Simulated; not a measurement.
**Sensitivity of the G0W0 gap of Te3As2 (quintuple layer)**

A base run on Te3As2 (quintuple layer), then changed inputs.

Program: an electronic-structure code. Level of theory: G0W0 on PBE, plane waves, PAW; PAW set soft_1. Results are calculated unless marked as measured.

In doubt: GW ran without a cut-off Coulomb interaction for the vacuum (step 4), so the values of those runs are not to be relied on.

## 1. The structure

The cell holds 5 atoms: 3 Te and 2 As. Its edges and angles: a = 4.068 Å, b = 4.068 Å, c = 37.100 Å, α = 90.0°, β = 90.0°, γ = 120.0°. Vacuum lies along c.

Coordinates:

```cif
data_structure
_symmetry_space_group_name_H-M 'P 1'
_symmetry_Int_Tables_number 1
_cell_length_a 4.0680
_cell_length_b 4.0680
_cell_length_c 37.1000
_cell_angle_alpha 90.000
_cell_angle_beta 90.000
_cell_angle_gamma 120.000
_cell_volume 531.70
loop_
_atom_site_label
_atom_site_type_symbol
_atom_site_fract_x
_atom_site_fract_y
_atom_site_fract_z
_atom_site_occupancy
Te1 Te 0.00000 0.00000 0.50000 1
As2 As 0.33333 0.66667 0.55019 1
As3 As 0.66667 0.33333 0.44981 1
Te4 Te 0.66667 0.33333 0.59348 1
Te5 Te 0.33333 0.66667 0.40652 1
```

The structure was relaxed with PBE. The runs that relaxed it are not among those shown. Spin-orbit coupling is left out unless a step names it. The Coulomb interaction is cut off across the vacuum.

## 2. The base run: 3×3×1 mesh, 294 empty bands, screening to 39 eV, PAW set soft_1 files

Now the one-shot GW correction: screening in the RPA, then the self-energy of the levels asked for. This step takes PAW set soft_1 files.

Contents of input.yaml:

```yaml
crystal:
  lattice:
    - [4.0679918065, 0.0, 0.0]
    - [-2.0339959032, 3.5229842468, 0.0]
    - [0.0, 0.0, 37.1]
  atoms:
    - { symbol: Te, position: [0.0, 0.0, 0.5] }
    - { symbol: As, position: [0.3333333333, 0.6666666667, 0.5501909022] }
    - { symbol: As, position: [0.6666666667, 0.3333333333, 0.4498090978] }
    - { symbol: Te, position: [0.6666666667, 0.3333333333, 0.5934760859] }
    - { symbol: Te, position: [0.3333333333, 0.6666666667, 0.4065239141] }
  periodic: [true, true, false]
kpoints:
  mp_grid: { grid: [3, 3, 1] }
hamiltonian:
  xc: pbe
  pseudopotentials: { kind: paw, paw: { folder: soft_1 } }
scf:
  occupations: { method: fixed }
gw:
  n_empty_bands: 294
  ecut_chi: 39.0
  qp_bands: [v2, c2]
  qp_kpoints: band_edges
  screening: { model: contour_deformation }
```

Run with:

```console
> dft run input.yaml --threads 4 --pin off --max-ram 17510MiB --backend cpu --events-out ev --progress --plain --runs-dir out
```

Numbers of over 12 decimals in the logs are rounded to 6 here.

The log of the run:

```text
Engine: dft, aarch64-unknown-linux-gnu
Pseudopotentials: kind: paw
Pseudopotential: Te, paw, valence charge 16, recommended cutoff 420 eV (normal), soft_1/Te.paw
Pseudopotential: As, paw, valence charge 15, recommended cutoff 420 eV (normal), soft_1/As.paw
Functional definition: PBE
  parameter kappa = 0.804
  parameter beta = 0.066725
  exchange = pbe_x(kappa = kappa, mu = beta*pi^2/3)
  correlation = pbe_c(beta = beta)
Crystal: 5 atoms, lattice volume = 531.698 Å³
Basis set: ecut = 420 eV, 10407 PW (Γ)
Bands: 47, of which v1, the nominal top of the filled ones, is band 39 counted from 1 (38 counted from 0)
Symmetry: 12 space group operations
Space group: P-3m1 (ITA 164), of the structure as read, at distance tolerance 8.1e-5 Å
k-points: 3 of 9
Non-local potential: Te, projectors of the file, l = 0: 2, l = 1: 2, l = 2: 2, l = 3: 1
Non-local potential: As, projectors of the file, l = 0: 2, l = 1: 2, l = 2: 3, l = 3: 1
PAW form: soft (Blöchl's): semilocal exchange-correlation on the pseudo side does not see the compensation charge
PAW one-centre angular grid: Te, 590 points (default); XC on 64 Gauss nodes
PAW one-centre angular grid: As, 590 points (default); XC on 64 Gauss nodes
Initial density: superposition of atomic densities (neutral atoms: chi_scale 0, normalization atom)
Initial wavefunctions: pseudopotential atomic-orbital guess
Functional: x = pbe(κ = 0.804, μ = 0.219515), c = pbe(β = 0.066725)
iter 1 solved again at ethr=4.97e-4 eV; its pass at ethr=3.10e-3 eV (dr2=3.88e-1 eV) is discarded
SCF iter   1: F=—  HF=-30652.566533 eV  |F-HF|=—  |Δ(HF+E_count)|=         —  Δρ=7.66e-3  dr2=3.98e-1  ethr=4.97e-4  ⟨swp⟩=2.0  Hψ=723  notcnv=0  defer=16
preconditioner: auto → Resta (q_TF=auto, 1.981 Å⁻¹)  ε∞=1.9  [insulator: Δε(μ)=1.242 eV  Ē_g=8.847 eV  n_scr=88 (ndim 8)  ℏωp=8.5 eV  f_vac=0.707  ε∞_Penn≈1.9  vacuum switching on, ρ_ref=5.7e-3 e/Å³]
SCF iter   2: F=—  HF=-30652.578744 eV  |F-HF|=—  |Δ(HF+E_count)|=   1.22e-2  Δρ=4.63e-3  dr2=4.72e-1  ethr=4.97e-4  ⟨swp⟩=3.3  Hψ=193  notcnv=0  defer=16
SCF iter   3: F=—  HF=-30652.576673 eV  |F-HF|=—  |Δ(HF+E_count)|=   2.07e-3  Δρ=3.61e-3  dr2=4.19e-1  ethr=4.97e-4  ⟨swp⟩=4.0  Hψ=205  notcnv=0  defer=16
SCF iter   4: F=—  HF=-30652.542948 eV  |F-HF|=—  |Δ(HF+E_count)|=   3.37e-2  Δρ=9.17e-4  dr2=2.84e-3  ethr=4.97e-4  ⟨swp⟩=3.0  Hψ=202  notcnv=0  defer=16
SCF iter   5: F=—  HF=-30652.543550 eV  |F-HF|=—  |Δ(HF+E_count)|=   6.02e-4  Δρ=2.53e-4  dr2=2.39e-4  ethr=3.64e-6  ⟨swp⟩=4.0  Hψ=277  notcnv=0  defer=17
SCF iter   6: F=—  HF=-30652.543629 eV  |F-HF|=—  |Δ(HF+E_count)|=   7.89e-5  Δρ=4.31e-5  dr2=1.63e-5  ethr=3.06e-7  ⟨swp⟩=4.0  Hψ=300  notcnv=0  defer=16
SCF iter   7: F=—  HF=-30652.543631 eV  |F-HF|=—  |Δ(HF+E_count)|=   1.78e-6  Δρ=1.60e-5  dr2=2.30e-6  ethr=2.09e-8  ⟨swp⟩=3.7  Hψ=284  notcnv=0  defer=16
SCF iter   8: F=—  HF=-30652.543632 eV  |F-HF|=—  |Δ(HF+E_count)|=   1.41e-6  Δρ=4.10e-6  dr2=1.07e-7  ethr=2.95e-9  ⟨swp⟩=4.0  Hψ=292  notcnv=0  defer=17
SCF iter   9: F=-30652.543632 eV  HF=-30652.543632 eV  |F-HF|=2.42e-9  |Δ(HF+E_count)|=   6.43e-8  Δρ=9.36e-7  dr2=6.55e-9  ethr=1.28e-10  ⟨swp⟩=21.0  Hψ=793  notcnv=0
SCF 1 converged in 9 iterations: F = -30652.543632 eV  dr2 = 6.55e-9
[...]
NSCF: frozen V_eff on 3 k-points
G₀W₀ screening: q 1/3
[... further progress lines ...]
NSCF: frozen V_eff on 1 k-points
SCF converged after 9 iterations
Free energy (F): -30652.543632 eV
Harris-Foulkes:  -30652.543632 eV  (|F-HF|=2.42e-9)
Internal energy: -30652.543632 eV  (E = F + TS)
E sigma→0 (E₀):  -30652.543632 eV
Fermi energy:    -5.286126 eV
--- Per-component energies (eV) ---
  E_band       = -2349.319898
  E_kinetic    = 704.342823
  E_local      = -252295.206430  (includes V_loc(G=0)·N_el)
  E_nonlocal   = -589.092229
  E_hartree    = 125845.102574
  E_xc         = -505.475491
  E_vxc        = -449.436776  (∫ρ·V_xc dr)
  E_paw        = -18038.936680  (= ΣΔE_a)
  E_vpaw       = -1410.114163  (= ΣTr[D̂ρ^β])
  E_aug_tail   = 0.000256  (compensation charges beyond the density's cutoff)
  E_ewald      = 114226.721545
  E_smearing   = -0.000000  (= −TS)
  E_closure    = 0.000000  (closes the sum)
  Σ components = -30652.543632   (vs F -30652.543632, Δ=0.00e0)
--- Band table (eV) ---
  k-point 0: bands = [... 35 lower, -6.1136, -5.6243, -5.2861, -5.2861, -4.1127, -3.8183, -3.8183, -2.6313, ... 4 higher]
  k-point 1: bands = [... 35 lower, -7.0972, -6.1573, -5.5852, -5.4130, -3.6518, -3.1438, -3.0002, -1.7238, ... 4 higher]
  k-point 2: bands = [... 35 lower, -7.8842, -6.4053, -5.4843, -5.4843, -3.3791, -2.7575, -2.7575, -1.3819, ... 4 higher]
--- G₀W₀: contour deformation, 6 samples at zero and on the imaginary axis and 1 off it, 9 q-points, 294 empty bands' worth ---
  eigenvalues of the whole cell's RPA ε∞ on this k-mesh (on a slab, of 1 + 4πα/V) = 1.2510, 14.2571, 14.2571; static W/v taken at q = 0 is 0.218144
  gw.qp_kpoints: band_edges: 3 of 3 stored k-points solved, in 1 pass; an edge of the gap read off the rows below is read off those points alone
    ik  band        ε_KS         Σx   Σc(E_QP)       V_xc       Z   E_QP_lin       E_QP  E_QP is
     0    38     -5.2861   -15.1239     1.4270   -13.9946  0.7006    -4.9915    -4.9884  root
     0    39     -5.2861   -15.1239     1.4270   -13.9946  0.7006    -4.9915    -4.9884  root
     0    40     -4.1127   -10.3646    -3.1898   -13.8662  0.7124    -3.7969    -3.8008  root
     0    41     -3.8183   -11.0542    -2.5456   -13.8201  0.7009    -3.5962    -3.5980  root
     1    38     -5.5852   -13.9845     1.0443   -13.2717  0.6992    -5.2576    -5.2537  root
     1    39     -5.4130   -15.0999     1.5114   -13.8830  0.6982    -5.1215    -5.1184  root
     1    40     -3.6518   -10.1434    -2.9947   -13.3327  0.7085    -3.4558    -3.4573  root
     1    41     -3.1438   -10.9355    -2.8428   -14.0357  0.6964    -2.8835    -2.8865  root
     2    38     -5.4843   -14.5131     1.2983   -13.5474  0.6994    -5.1556    -5.1516  root
     2    39     -5.4843   -14.5131     1.2983   -13.5474  0.6994    -5.1556    -5.1516  root
     2    40     -3.3791    -9.7437    -3.0314   -12.9481  0.7053    -3.2049    -3.2061  root
     2    41     -2.7575   -10.4969    -3.0486   -13.7725  0.6945    -2.5277    -2.5305  root
```

Wall time 28 s (4 threads of Arm Neoverse V2, shared host); peak memory 1.9 GiB; 1.8 min of CPU time.

Numbers from this step:

```
bands summed                                 : 333
plane waves in the screening matrix          : 277
q-points in the mesh                         : 9
G0W0 gap on the mesh                         : 1.188 eV
k of the valence top                         : 0, 0, 0
k of the conduction bottom                   : 0, 0, 0
starting gap on the mesh                     : 1.173 eV
Z at the valence top                         : 0.7006
Z at the conduction bottom                   : 0.7124
least direct G0W0 gap on the computed points : 1.188 eV
```

The gap on the mesh goes from 1.17 eV to 1.19 eV, a correction of +0.01 eV. Between the two edge states, bare exchange in place of the xc potential would open the gap by 4.63 eV, and correlation takes back 4.62 eV.

## 3. Variant: taller cell

The cell differs from the one that the last finished run ended in (c 37.100 → 49.100 Å).

Contents of input.yaml:

```yaml
crystal:
  lattice:
    - [4.0679918065, 0.0, 0.0]
    - [-2.0339959032, 3.5229842468, 0.0]
    - [0.0, 0.0, 49.1]
  atoms:
    - { symbol: Te, position: [0.0, 0.0, 0.5] }
    - { symbol: As, position: [0.3333333333, 0.6666666667, 0.5379242866] }
    - { symbol: As, position: [0.6666666667, 0.3333333333, 0.4620757134] }
    - { symbol: Te, position: [0.6666666667, 0.3333333333, 0.5706306067] }
    - { symbol: Te, position: [0.3333333333, 0.6666666667, 0.4293693933] }
  periodic: [true, true, false]
kpoints:
  mp_grid: { grid: [3, 3, 1] }
hamiltonian:
  xc: pbe
  pseudopotentials: { kind: paw, paw: { folder: soft_1 } }
scf:
  occupations: { method: fixed }
gw:
  n_empty_bands: 389
  ecut_chi: 39.0
  qp_bands: [v2, c2]
  qp_kpoints: band_edges
  screening: { model: contour_deformation }
```

The log of the run:

```text
[...]
Crystal: 5 atoms, lattice volume = 703.675 Å³
Basis set: ecut = 420 eV, 13725 PW (Γ)
Bands: 47, of which v1, the nominal top of the filled ones, is band 39 counted from 1 (38 counted from 0)
Symmetry: 12 space group operations
[...]
k-points: 3 of 9
[...]
SCF iter  10: F=-30652.543670 eV  HF=-30652.543670 eV  |F-HF|=2.78e-9  |Δ(HF+E_count)|=   4.75e-8  Δρ=6.67e-7  dr2=4.01e-9  ethr=1.28e-10  ⟨swp⟩=26.0  Hψ=907  notcnv=0
SCF 1 converged in 10 iterations: F = -30652.543670 eV  dr2 = 4.01e-9
[...]
NSCF: frozen V_eff on 3 k-points
G₀W₀ screening: q 1/3
[... further progress lines ...]
[...]
SCF converged after 10 iterations
Free energy (F): -30652.543670 eV
[...]
Internal energy: -30652.543670 eV  (E = F + TS)
E sigma→0 (E₀):  -30652.543670 eV
Fermi energy:    -5.286043 eV
[...]
--- Band table (eV) ---
  k-point 0: bands = [... 35 lower, -6.1135, -5.6242, -5.2860, -5.2860, -4.1126, -3.8182, -3.8182, -2.6312, ... 4 higher]
  k-point 1: bands = [... 35 lower, -7.0971, -6.1573, -5.5851, -5.4129, -3.6517, -3.1437, -3.0001, -1.7237, ... 4 higher]
  k-point 2: bands = [... 35 lower, -7.8842, -6.4052, -5.4842, -5.4842, -3.3790, -2.7575, -2.7575, -1.3818, ... 4 higher]
[...]
0    38     -5.2860   -15.1239     1.4246   -13.9946  0.7006    -4.9938    -4.9908  root
     0    39     -5.2860   -15.1239     1.4246   -13.9946  0.7006    -4.9938    -4.9908  root
     0    40     -4.1126   -10.3646    -3.1930   -13.8662  0.7124    -3.8001    -3.8039  root
     0    41     -3.8182   -11.0542    -2.5481   -13.8201  0.7008    -3.5986    -3.6003  root
     1    38     -5.5851   -13.9845     1.0418   -13.2717  0.6992    -5.2599    -5.2561  root
     1    39     -5.4129   -15.0999     1.5090   -13.8830  0.6982    -5.1238    -5.1207  root
     1    40     -3.6517   -10.1434    -2.9974   -13.3327  0.7085    -3.4584    -3.4598  root
     1    41     -3.1437   -10.9355    -2.8453   -14.0357  0.6964    -2.8859    -2.8888  root
     2    38     -5.4842   -14.5131     1.2959   -13.5474  0.6994    -5.1578    -5.1539  root
     2    39     -5.4842   -14.5131     1.2959   -13.5474  0.6994    -5.1578    -5.1539  root
     2    40     -3.3790    -9.7437    -3.0334   -12.9481  0.7053    -3.2068    -3.2080  root
     2    41     -2.7575   -10.4968    -3.0510   -13.7725  0.6945    -2.5301    -2.5328  root
```

It took 61 s on 4 threads; peak memory 2.9 GiB.

The G0W0 gap on the mesh is 1.187 eV.

Against the base:

```
        setting  base  variant
    empty bands   294      389
cell height (Å)  37.1     49.1
```

```
                                    quantity  variant   base
                    starting gap on the mesh    1.173  1.173
                        G0W0 gap on the mesh    1.187  1.188
least direct G0W0 gap on the computed points    1.187  1.188
                        Z at the valence top    0.701  0.701
                  Z at the conduction bottom    0.712  0.712
```

## 4. Variant: repeated sheets, Coulomb interaction not cut

The cell differs from the one that the last finished run ended in (c 49.100 → 15.000 Å).

Contents of input.yaml:

```yaml
crystal:
  lattice:
    - [4.0679918065, 0.0, 0.0]
    - [-2.0339959032, 3.5229842468, 0.0]
    - [0.0, 0.0, 15.0]
  atoms:
    - { symbol: Te, position: [0.0, 0.0, 0.5] }
    - { symbol: As, position: [0.3333333333, 0.6666666667, 0.6241388315] }
    - { symbol: As, position: [0.6666666667, 0.3333333333, 0.3758611685] }
    - { symbol: Te, position: [0.6666666667, 0.3333333333, 0.7311975191] }
    - { symbol: Te, position: [0.3333333333, 0.6666666667, 0.2688024809] }
  periodic: [true, true, true]
kpoints:
  mp_grid: { grid: [3, 3, 1] }
hamiltonian:
  xc: pbe
  pseudopotentials: { kind: paw, paw: { folder: soft_1 } }
scf:
  occupations: { method: fixed }
gw:
  n_empty_bands: 118
  ecut_chi: 39.0
  qp_bands: [v2, c2]
  qp_kpoints: band_edges
  screening: { model: contour_deformation }
```

The log of the run:

```text
[...]
Crystal: 5 atoms, lattice volume = 214.972 Å³
Basis set: ecut = 420 eV, 4167 PW (Γ)
Bands: 47, of which v1, the nominal top of the filled ones, is band 39 counted from 1 (38 counted from 0)
Symmetry: 12 space group operations
[...]
k-points: 3 of 9
[...]
SCF iter   9: F=-30652.543901 eV  HF=-30652.543901 eV  |F-HF|=1.36e-9  |Δ(HF+E_count)|=   1.08e-7  Δρ=1.13e-6  dr2=4.42e-9  ethr=1.28e-10  ⟨swp⟩=14.3  Hψ=603  notcnv=0
SCF 1 converged in 9 iterations: F = -30652.543901 eV  dr2 = 4.42e-9
[...]
G₀W₀ screening: q 1/3
[... further progress lines ...]
[...]
SCF converged after 9 iterations
Free energy (F): -30652.543901 eV
[...]
Internal energy: -30652.543901 eV  (E = F + TS)
E sigma→0 (E₀):  -30652.543901 eV
Fermi energy:    3.872317 eV
[...]
--- Band table (eV) ---
  k-point 0: bands = [... 35 lower, 3.0385, 3.5395, 3.8723, 3.8723, 5.0430, 5.3402, 5.3402, 6.5336, ... 4 higher]
  k-point 1: bands = [... 35 lower, 2.0615, 3.0014, 3.5734, 3.7454, 5.5075, 6.0148, 6.1593, 7.4251, ... 4 higher]
  k-point 2: bands = [... 35 lower, 1.2745, 2.7534, 3.6736, 3.6736, 5.7780, 6.4038, 6.4038, 7.7805, ... 4 higher]
[...]
bands read: the sum over 157 bands ends inside a degenerate multiplet in 1 slot, whose members it reads at an even weight; the widest, k=0: bands 157 to 158 (counted from 1) at 1/2 each
[...]
0    38      3.8723   -15.4449     1.6757   -13.9946  0.7173     4.0964     4.0978  root
     0    39      3.8723   -15.4449     1.6757   -13.9946  0.7173     4.0964     4.0978  root
     0    40      5.0430   -10.1048    -3.2354   -13.8482  0.7301     5.5593     5.5509  root
     0    41      5.3402   -10.7387    -2.6438   -13.8201  0.7177     5.7836     5.7778  root
     1    38      3.5734   -14.3799     1.3267   -13.2721  0.7157     3.7908     3.7922  root
     1    39      3.7454   -15.4280     1.7629   -13.8830  0.7146     3.9619     3.9633  root
     1    40      5.5075    -9.8064    -3.0988   -13.3365  0.7255     5.9450     5.9387  root
     1    41      6.0148   -10.6172    -2.9431   -14.0361  0.7130     6.4995     6.4905  root
     2    38      3.6736   -14.9171     1.5862   -13.5434  0.7157     3.8847     3.8861  root
     2    39      3.6736   -14.9171     1.5862   -13.5434  0.7157     3.8847     3.8861  root
     2    40      5.7780    -9.3979    -3.1388   -12.9379  0.7222     6.1849     6.1792  root
     2    41      6.4038   -10.1353    -3.1812   -13.7933  0.7106     6.8902     6.8806  root
```

Elapsed: 5.5 s, on 4 threads; peak memory 0.61 GiB.

Against the base:

```
        setting               base  variant
    empty bands                294      118
cell height (Å)               37.1     15.0
Coulomb cut-off  across the vacuum     none
```

```
                                    quantity  variant   base
                    starting gap on the mesh    1.171  1.173
                        G0W0 gap on the mesh    1.453  1.188
least direct G0W0 gap on the computed points    1.453  1.188
                        Z at the valence top    0.717  0.701
                  Z at the conduction bottom    0.730  0.712
```

## 5. Results

```json
{
 "base": "1.19 eV, 28 s",
 "taller cell": "1.19 eV, 61 s",
 "repeated sheets, Coulomb interaction not cut": "1.45 eV, 5.5 s"
}
```

In words: Taller cell: the gap moves by −0.001 eV and the time by a factor of 2.2. The variant differs from the base in empty bands and cell height together, so the change can't be laid to one of them. Repeated sheets, Coulomb interaction not cut: the gap moves by +0.27 eV and the time by a factor of 0.19; such settings are too crude to quote. The variant differs from the base in empty bands, cell height and Coulomb cut-off together, so the change can't be laid to one of them. All runs here use a coarse mesh and modest cutoffs; they test settings and are not final values. Mesh or cutoff lie under what a gap needs, so these runs test behaviour and cost; their gaps are not to be quoted. The mesh in the plane is coarse for a sheet; gap and any exciton binding can still move on denser ones. The many-body steps are scalar-relativistic: spin-orbit coupling is not in them.

[Paths, hosts, dates, memory and timing lines, banners, echoed tables and standing remarks are left out of the program output.]

[Logs are printed without paths, hosts, clocks, repeated set-up lines and the standing remarks that a program may print on its own settings, such as how far it seeks lower states.]

[Runs of the session that timed out or met a known fault of the program may be left out.]

[Cells called generated may have been cut or substituted from an entry of the Crystallography Open Database or the Materials Project.]

[Hosts, paths, dates, database ids (printed as entryN), source tags and the programs' standing remarks are cut or masked in the printed files.]
